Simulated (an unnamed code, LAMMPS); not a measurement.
# Liquid K2Si2O5 at 1350 K (117 atoms): from LDA to hybrid functionals, part 3 of 4

Aim: see how levels and forces of liquid K2Si2O5 at 1350 K (117 atoms) change from semilocal to hybrid functionals, and at what cost.

unnamed code; Kohn-Sham DFT, PBE, PAW (set soft_2), plane waves.

The cell: 26 K, 65 O and 26 Si. The network of bonds at the start is that of the classical potential that made the cell. The Brillouin zone is sampled at Γ only, in a cell whose shortest periodic width is 13 Å.

So far. Step 6 (Functional LDA): Forces differ from the reference by 210 meV/Å r.m.s., 9.6 % of their size; the pressure by -4.4 GPa and the gap by -0.049 eV. Step 7 (Functional PBE0): Forces differ from the reference by 223 meV/Å r.m.s., 10 % of their size; the pressure by -2.8 GPa and the gap by +1.6 eV.

## (8) Functional PBEsol

PBEsol restores the gradient expansion of exchange for slowly varying densities and usually gives shorter bonds in solids than PBE.

This step: Kohn-Sham DFT, PBEsol, PAW (set soft_2), plane waves (unnamed code).

Input file input.yaml:

```yaml
crystal:
  lattice:
    - [13.09949, 0.0, 0.0]
    - [0.0, 13.09949, 0.0]
    - [0.0, 0.0, 13.09949]
  atoms:
    [... the 117 atom lines of step 3 ...]
kpoints:
  mp_grid: { grid: [1, 1, 1] }
hamiltonian:
  xc: pbesol
scf:
  occupations: { method: fermi_dirac, width: 0.116 }
output:
  forces: true
  stress: true
  populations: true
  dos:
    method: { smearing: { sigma: 0.08 } }
    de: 0.1
    projected: { site_lists: { K: [K], O: [O], Si: [Si] } }
  eigenvalues: true
```

Command:

```bash
> dft run input.yaml --threads 6 --pin off --max-ram 102400MiB --backend cuda --events-out ev --progress --plain --runs-dir out
```

Numbers of over 12 decimals in the logs are rounded to 6 here.

Output:

```text
[...]
GPU FFT provider: cuFFT
GPU libraries: cuBLAS 13.8.2, cuFFT 12.4.0, cuSOLVER 12.3.4
Crystal: 117 atoms, lattice volume = 2247.828 Å³
Basis set: ecut = 420 eV, 43819 PW (Γ), exchange–correlation on 180×180×180 points (8 copies of the dense FFT grid, shifted against one another)
Bands: 485, of which v1, the nominal top of the filled ones, is band 364 counted from 1 (363 counted from 0)
Symmetry: 1 space group operations
[...]
k-points: 1
[...]
GPU buffer pool allocated for 729000 grid points (all kernels)
[...]
SCF iter   1: F=—  HF=-92124.938998 eV  |F-HF|=—  |Δ(HF+E_count)|=         —  Δρ=1.00e-2  dr2=2.22e0  ethr=1.77e-3  ⟨swp⟩=8.0  Hψ=2468  notcnv=0  defer=73
[...]
SCF iter  12: F=—  HF=-92124.370677 eV  |F-HF|=—  |Δ(HF+E_count)|=   8.47e-7  Δρ=1.94e-6  dr2=1.36e-7  ethr=1.50e-10  ⟨swp⟩=2.0  Hψ=680  notcnv=0  defer=87
SCF iter  13: F=-92124.370678 eV  HF=-92124.370678 eV  |F-HF|=1.10e-8  |Δ(HF+E_count)|=   2.31e-7  Δρ=1.61e-6  dr2=6.24e-8  ethr=1.37e-11  ⟨swp⟩=17.0  Hψ=2855  notcnv=0
SCF 1 converged in 13 iterations: F = -92124.370678 eV  dr2 = 6.24e-8
[...]
SCF converged after 13 iterations
Free energy (F): -92124.370678 eV
[...]
Internal energy: -92124.276528 eV  (E = F + TS)
E sigma→0 (E₀):  -92124.323603 eV
Entropy (-TS):   -0.094150 eV (-0.805 meV/atom)
Fermi energy:    4.700458 eV
[...]
Σ components = -92124.370678   (vs F -92124.370678, Δ=0.00e0)
--- Forces (eV/Å), atoms counted from 1 ---
  atom   1  K     -0.07765543     0.59317444    -0.12646122
  atom   2  K     -0.25139791    -0.46631916     0.06546830
  atom   3  K     -1.38636017     0.59937212     0.18352365
  atom   4  K     -0.07318837     0.51988587     0.25811059
[...]
atom 117  Si     4.78392327     5.95061894    -3.02917088
  max |Σ_I F_I| component: 7.28e-5 eV/Å
--- Stress (GPa, compression-positive) ---
        2.603902       0.590633      -0.026964
        0.590632       2.501643      -1.499266
       -0.026964      -1.499266       0.255962
  P = ⅓ Tr σ = 1.7872 GPa (17.872 kbar)
--- Band table (eV) ---
[...]
--- Löwdin populations: 117 sites ---
  site symbol       q [e]
     0      K      8.1371
     1      K      8.1842
     2      K      8.1395
[...]
116     Si      2.3606
  spilling = 0.011276 (of n_electrons = 728.000000)
```

The job ended after 3.8 s (1 × NVIDIA H100 80GB HBM3 with 6 threads of AMD EPYC 7R13 (Zen 3), shared host; peak memory 1.3 GiB; 5.8 s of CPU time).

That memory is the host's; the program planned up to 5.7 GiB on the GPU.

Forces differ from the reference by 74 meV/Å r.m.s., 3.4 % of their size; the pressure by -1.7 GPa and the gap by +0.020 eV.

## (9) Functional B3LYP

B3LYP mixes in a fifth of exact exchange at all ranges, with LYP correlation.

This step: Kohn-Sham DFT, B3LYP, PAW (set soft_2), plane waves (unnamed code).

Changes to input.yaml since step 8:

```diff
@@ -10,3 +10,3 @@
 hamiltonian:
-  xc: pbesol
+  xc: b3lyp
 scf:
```

Output:

```text
[...]
GPU FFT provider: cuFFT
GPU libraries: cuBLAS 13.8.2, cuFFT 12.4.0, cuSOLVER 12.3.4
Crystal: 117 atoms, lattice volume = 2247.828 Å³
Basis set: ecut = 420 eV, 43819 PW (Γ), exchange–correlation on 180×180×180 points (8 copies of the dense FFT grid, shifted against one another)
Bands: 485, of which v1, the nominal top of the filled ones, is band 364 counted from 1 (363 counted from 0)
Symmetry: 1 space group operations
[...]
k-points: 1
[...]
GPU buffer pool allocated for 729000 grid points (all kernels)
[...]
SCF iter   1: F=—  HF=-93839.061189 eV  |F-HF|=—  |Δ(HF+E_count)|=         —  Δρ=1.21e-2  dr2=2.83e0  ethr=1.77e-3  ⟨swp⟩=15.0  Hψ=3432  notcnv=0  reapply=1
[...]
SCF iter  15: F=—  HF=-93838.357652 eV  |F-HF|=—  |Δ(HF+E_count)|=   7.60e-9  Δρ=4.13e-7  dr2=2.27e-9  ethr=3.11e-12 (applied; sched 2.90e-12)  ⟨swp⟩=7.0  Hψ=928  notcnv=0
SCF iter  16: F=-93838.357652 eV  HF=-93838.357652 eV  |F-HF|=2.47e-10  |Δ(HF+E_count)|=   1.75e-9  Δρ=2.24e-7  dr2=6.71e-10  ethr=5.38e-12 (applied; sched 1.00e-12)  ⟨swp⟩=3.0  Hψ=863  notcnv=0
SCF 1 converged in 16 iterations: F = -93838.357652 eV  dr2 = 6.71e-10
[...]
GPU FFT provider: cuFFT
GPU libraries: cuBLAS 13.8.2, cuFFT 12.4.0, cuSOLVER 12.3.4
[...]
GPU buffer pool allocated for 729000 grid points (all kernels)
[...]
Frozen-core exchange: fock
[...]
SCF iter   1: F=—  HF=-93904.189747 eV  |F-HF|=—  |Δ(HF+E_count)|=         —  Δρ=5.02e-3  dr2=7.90e-1  ethr=7.72e-5  ⟨swp⟩=7.0  Hψ=2614  notcnv=0
[...]
SCF iter   7: F=—  HF=-93904.083274 eV  |F-HF|=—  |Δ(HF+E_count)|=   2.88e-3  Δρ=2.11e-4  dr2=1.06e-3  ethr=1.01e-8  ⟨swp⟩=8.0  Hψ=1798  notcnv=0
SCF iter   8: F=-93904.083012 eV  HF=-93904.083019 eV  |F-HF|=7.21e-6  |Δ(HF+E_count)|=   2.55e-4  Δρ=2.07e-5  dr2=2.09e-5  ethr=1.01e-8  ⟨swp⟩=6.0  Hψ=1159  notcnv=0
SCF 2 stopped early in 8 iterations: F = -93904.083012 eV  dr2 = 2.09e-5
[...]
hybrid outer 1: dexx = +1.746e-1 eV, tail = 1.10e-4 eV
GPU FFT provider: cuFFT
GPU libraries: cuBLAS 13.8.2, cuFFT 12.4.0, cuSOLVER 12.3.4
GPU buffer pool allocated for 729000 grid points (all kernels)
[...]
Frozen-core exchange: fock
SCF iter   1: F=—  HF=-93904.082212 eV  |F-HF|=—  |Δ(HF+E_count)|=         —  Δρ=2.76e-5  dr2=1.68e-5  ethr=7.54e-8  ⟨swp⟩=20.0  Hψ=2197  notcnv=0  reapply=1
[...]
SCF iter   6: F=—  HF=-93904.082209 eV  |F-HF|=—  |Δ(HF+E_count)|=   2.90e-8  Δρ=5.59e-7  dr2=4.88e-9  ethr=3.36e-12 (applied; sched 1.00e-12)  ⟨swp⟩=5.0  Hψ=891  notcnv=0
SCF iter   7: F=-93904.082209 eV  HF=-93904.082209 eV  |F-HF|=1.60e-10  |Δ(HF+E_count)|=   1.03e-9  Δρ=1.64e-7  dr2=5.41e-10  ethr=3.38e-12 (applied; sched 1.00e-12)  ⟨swp⟩=4.0  Hψ=858  notcnv=0
SCF 3 converged in 7 iterations: F = -93904.082209 eV  dr2 = 5.41e-10
[...]
Free energy (F): -93904.082210 eV
Frozen-core exchange: fock
[...]
Internal energy: -93904.080856 eV  (E = F + TS)
E sigma→0 (E₀):  -93904.081533 eV
Entropy (-TS):   -0.001353 eV (-0.012 meV/atom)
Fermi energy:    4.677920 eV
[...]
Σ components = -93904.082210   (vs F -93904.082210, Δ=0.00e0)
--- Forces (eV/Å), atoms counted from 1 ---
  atom   1  K     -0.12494169     0.57800305    -0.15869512
  atom   2  K     -0.20958968    -0.57199009     0.14009341
  atom   3  K     -1.43966644     0.60050867     0.20446368
  atom   4  K     -0.03979433     0.59933413     0.24759543
[...]
atom 117  Si     4.66337780     5.83779156    -2.88655997
  max |Σ_I F_I| component: 8.69e-5 eV/Å
--- Stress (GPa, compression-positive) ---
        2.669943       0.460083       0.026716
        0.460084       2.473879      -1.393382
        0.026716      -1.393383       0.109813
  P = ⅓ Tr σ = 1.7512 GPa (17.512 kbar)
--- Band table (eV) ---
[...]
--- Löwdin populations: 117 sites ---
  site symbol       q [e]
     0      K      8.1213
     1      K      8.1514
     2      K      8.1264
[...]
116     Si      2.2570
  spilling = 0.010819 (of n_electrons = 728.000000)
```

The job ended after 75 s (1 × NVIDIA H100 80GB HBM3 with 6 threads; peak memory 6.3 GiB).

That memory is the host's; the program planned up to 6.9 GiB on the GPU.

Forces differ from the reference by 203 meV/Å r.m.s., 9.3 % of their size; the pressure by -1.8 GPa and the gap by +1.2 eV.

## (10) Other settings

LDA has no gradient correction and tends to overbind. Changed here: basis.precision = "f64", hamiltonian.xc = "lda" and scf.eigensolver.kind = "davidson".

This step: Kohn-Sham DFT, LDA, PAW (set soft_2), plane waves (unnamed code).

input.yaml, the sections that differ from step 9:

```yaml
hamiltonian:
  xc: lda
scf:
  occupations: { method: fermi_dirac, width: 0.116 }
  eigensolver: { kind: davidson }
output:
  forces: true
  stress: true
  populations: intrinsic
  dos:
    method: { smearing: { sigma: 0.15 } }
    de: 0.1
    projected: { site_lists: { K: [K], O: [O], Si: [Si] } }
  eigenvalues: true
basis:
  precision: f64
# crystal, kpoints: as in step 9
```

Output:

```text
[...]
GPU FFT provider: cuFFT
GPU libraries: cuBLAS 13.8.2, cuFFT 12.4.0, cuSOLVER 12.3.4
Crystal: 117 atoms, lattice volume = 2247.828 Å³
Basis set: ecut = 420 eV, 43819 PW (Γ)
Bands: 485, of which v1, the nominal top of the filled ones, is band 364 counted from 1 (363 counted from 0)
Symmetry: 1 space group operations
[...]
k-points: 1
[...]
GPU buffer pool allocated for 729000 grid points (all kernels)
[...]
SCF iter   1: F=—  HF=-90917.185996 eV  |F-HF|=—  |Δ(HF+E_count)|=         —  Δρ=1.16e-2  dr2=3.12e0  ethr=1.77e-3  ⟨swp⟩=15.0  Hψ=2933  notcnv=0
[...]
SCF iter  13: F=—  HF=-90916.375933 eV  |F-HF|=—  |Δ(HF+E_count)|=   1.60e-9  Δρ=3.13e-6  dr2=1.96e-7  ethr=8.67e-11  ⟨swp⟩=4.0  Hψ=1000  notcnv=0
SCF iter  14: F=-90916.375933 eV  HF=-90916.375933 eV  |F-HF|=3.73e-9  |Δ(HF+E_count)|=   1.96e-8  Δρ=1.25e-6  dr2=3.35e-8  ethr=2.69e-11  ⟨swp⟩=5.0  Hψ=1004  notcnv=0
SCF 1 converged in 14 iterations: F = -90916.375933 eV  dr2 = 3.35e-8
[...]
SCF converged after 14 iterations
Free energy (F): -90916.375933 eV
[...]
Internal energy: -90916.258987 eV  (E = F + TS)
E sigma→0 (E₀):  -90916.317460 eV
Entropy (-TS):   -0.116946 eV (-1.000 meV/atom)
Fermi energy:    4.265460 eV
[...]
Σ components = -90916.375933   (vs F -90916.375933, Δ=0.00e0)
--- Forces (eV/Å), atoms counted from 1 ---
  atom   1  K     -0.05775930     0.62930601    -0.12659951
  atom   2  K     -0.28200614    -0.38075308     0.06966931
  atom   3  K     -1.32830305     0.58567454     0.19354914
  atom   4  K     -0.07906191     0.47267293     0.30353374
[...]
atom 117  Si     4.69740283     5.78128650    -2.95392008
  max |Σ_I F_I| component: 1.09e-4 eV/Å
--- Stress (GPa, compression-positive) ---
       -0.089583       0.581441       0.029599
        0.581441      -0.286934      -1.494145
        0.029599      -1.494145      -2.378966
  P = ⅓ Tr σ = -0.9185 GPa (-9.185 kbar)
--- Band table (eV) ---
[...]
--- intrinsic populations: 117 sites ---
  site symbol       q [e]
     0      K      8.1467
     1      K      8.2033
     2      K      8.1499
[...]
116     Si      2.3954
  spilling = 0.000000 (of n_electrons = 728.000000)
```

It took 4.3 s on 1 × NVIDIA H100 80GB HBM3 with 6 threads; peak memory 1.4 GiB.

That memory is the host's; the program planned up to 5.6 GiB on the GPU.

Forces differ from the reference by 210 meV/Å r.m.s., 9.6 % of their size; the pressure by -4.4 GPa and the gap by -0.049 eV.

## (11) The ladder side by side

Differences are against the plane-wave reference (Kohn-Sham DFT, PBE, PAW (set soft_2), plane waves), whose r.m.s. force component is 2.19 eV/Å. Times are for 1 × NVIDIA H100 80GB HBM3 with 6 threads of AMD EPYC 7R13 (Zen 3), shared host. The reference's time includes grids, which some other runs skip.

| run | Δ force, r.m.s. (meV/Å) | share of r.m.s. force (%) | Δ pressure (GPa) | Δ gap (eV) | cycles | time | host memory (GiB) | planned on the GPU (GiB) |
| --- | --- | --- | --- | --- | --- | --- | --- | --- |
| reference | - | - | - | - | 13 | 4 s | 1.3 | 5.7 |
| functional HSE06 | 218 | 9.96 | -2.69 | 0.860 | 29 | 77 s | 6.3 | 6.9 |
| functional r2SCAN (500 eV) | 177 | 8.10 | -2.79 | 0.237 | 12 | 5.5 s | 1.6 | 6.7 |
| functional LDA | 210 | 9.62 | -4.45 | -0.0492 | 14 | 4.2 s | 1.3 | 5.7 |
| functional PBE0 | 223 | 10.2 | -2.75 | 1.61 | 31 | 70 s | 6.2 | 6.9 |
| functional PBEsol | 73.8 | 3.38 | -1.74 | 0.0197 | 13 | 3.8 s | 1.3 | 5.7 |
| functional B3LYP | 203 | 9.30 | -1.78 | 1.20 | 31 | 75 s | 6.3 | 6.9 |
| basis.precision = "f64", hamiltonian.xc = "lda" and scf.eigensolver.kind = "davidson" | 210 | 9.62 | -4.45 | -0.0492 | 14 | 4.3 s | 1.4 | 5.6 |

## (12) The reference in detail

With the settings judged, the reference run is read for its physics.

Length of the force by element:

| element | coordination | atoms | mean length of the force (eV/Å) | spread | least | most |
| --- | --- | --- | --- | --- | --- | --- |
| K | all | 26 | 0.729 | 0.312 | 0.169 | 1.56 |
| O | all | 65 | 3.22 | 1.73 | 0.309 | 8.51 |
| Si | all | 26 | 5.19 | 1.88 | 2.55 | 9.32 |

Löwdin charges by element (they lack the spilled electrons, 0.069 e an atom on average):

| element | coordination | atoms | mean charge (e) | spread | least | most |
| --- | --- | --- | --- | --- | --- | --- |
| K | all | 26 | 0.856 | 0.0156 | 0.813 | 0.883 |
| O | all | 65 | -0.888 | 0.094 | -1.04 | -0.768 |
| Si | all | 26 | 1.67 | 0.0702 | 1.54 | 1.79 |

Density of states as counts of states in windows of 1 eV (from the Fermi level), total and the larger projections:

| from (eV) | to (eV) | total | O p | Si p | K s |
| --- | --- | --- | --- | --- | --- |
| -10 | -9 | 17.0 | 12.6 | 2.7 | 0.0 |
| -9 | -8 | 20.2 | 15.3 | 3.8 | 0.0 |
| -8 | -7 | 23.5 | 18.7 | 3.2 | 0.0 |
| -7 | -6 | 39.8 | 33.7 | 3.1 | 0.2 |
| -6 | -5 | 58.1 | 50.6 | 3.1 | 0.5 |
| -5 | -4 | 66.6 | 60.0 | 2.6 | 0.7 |
| -4 | -3 | 58.5 | 53.5 | 2.1 | 0.6 |
| -3 | -2 | 46.7 | 43.5 | 1.0 | 0.6 |
| -2 | -1 | 24.9 | 23.5 | 0.4 | 0.3 |
| -1 | 0 | 5.5 | 5.2 | 0.1 | 0.1 |
| 0 | 1 | 3.3 | 0.2 | 0.0 | 2.4 |
| 1 | 2 | 12.5 | 1.0 | 0.5 | 8.1 |
| 2 | 3 | 22.9 | 1.4 | 1.9 | 9.8 |
| 3 | 4 | 44.2 | 2.0 | 4.8 | 7.7 |
| 4 | 5 | 69.5 | 3.0 | 9.3 | 4.8 |

The curve was stored every 0.100 eV, coarse against its broadening of 0.08 eV, so these counts are rough.

Between -26 and -10 eV lie 315 more states.

The stored curve holds about 676 of the 728 electrons; the rest, give or take the few that broadening carries across the Fermi level, lie in deeper levels below its range.

The levels nearest the highest filled one (over half full), pooled over k-points and spins:

| level less the highest filled one (eV) | occupation |
| --- | --- |
| -1.08 | 2 |
| -0.869 | 2 |
| -0.830 | 2 |
| -0.640 | 2 |
| -0.417 | 2.00 |
| 0 | 1.90 |
| 0.668 | 0.108 |
| 1.30 | 0 |
| 1.59 | 0 |
| 1.76 | 0 |
| 1.86 | 0 |
| 2.05 | 0 |

Valence density in the ac plane at fractional y = 0.278, with atoms of K and O and Si within 0.2 Å of it. It is the smooth field of the valence electrons, not physical close to the nuclei.

Ten steps, logarithmic in the rise over the least value, from '0' (0.0 e/Å³) to '9' (5.8 e/Å³), each cell a mean:
```
3222332100000025899852000001111113565
2111211000000013677631000024665312343
1223332100000001233210000147888521111
2344433221100000000000000147898620001
2343234566421000000001100124665310001
2344345799752100001234431001121000001
3555435799753221112478863100001100001
4676422456544443223589974200123321002
3455311122346887543567753111356642111
2333321111236898642234321002467753211
2345643110124665433333210001345543322
2468975210001222223332100000122222333
2357875210000000011111000000000011222
1234442100000000000000000000000000011
4321110000000000000000012443200000123
8752000000000000000000136887520000257
9863100000000000000000147998631001368
7642000000000000000000136787420000246
3210000000000000000000112333110000012
0000000000000000000001121111234321000
0023443100000000000001222112578863100
0257886410000000000001111113689974100
1368997520000001344321000002577753222
3246876310000014788742000000133323444
```
Columns run along a (13.1 Å), rows up along c (13.1 Å). Atoms in or near the plane, at fractional coordinates: K at (0.70, 0.31), K at (0.12, 0.06), K at (0.48, 0.98), K at (0.78, 0.87), K at (0.82, 0.10), O at (0.59, 0.69), O at (0.24, 0.74), Si at (0.51, 0.59), Si at (0.11, 0.79).

[end of part 3 of 4]

[Logs are printed without paths, hosts, clocks, repeated set-up lines and the standing remarks that a program may print on its own settings, such as how far it seeks lower states.]

[Hosts, paths, dates, database ids (printed as entryN), source tags and the programs' standing remarks are cut or masked in the printed files.]
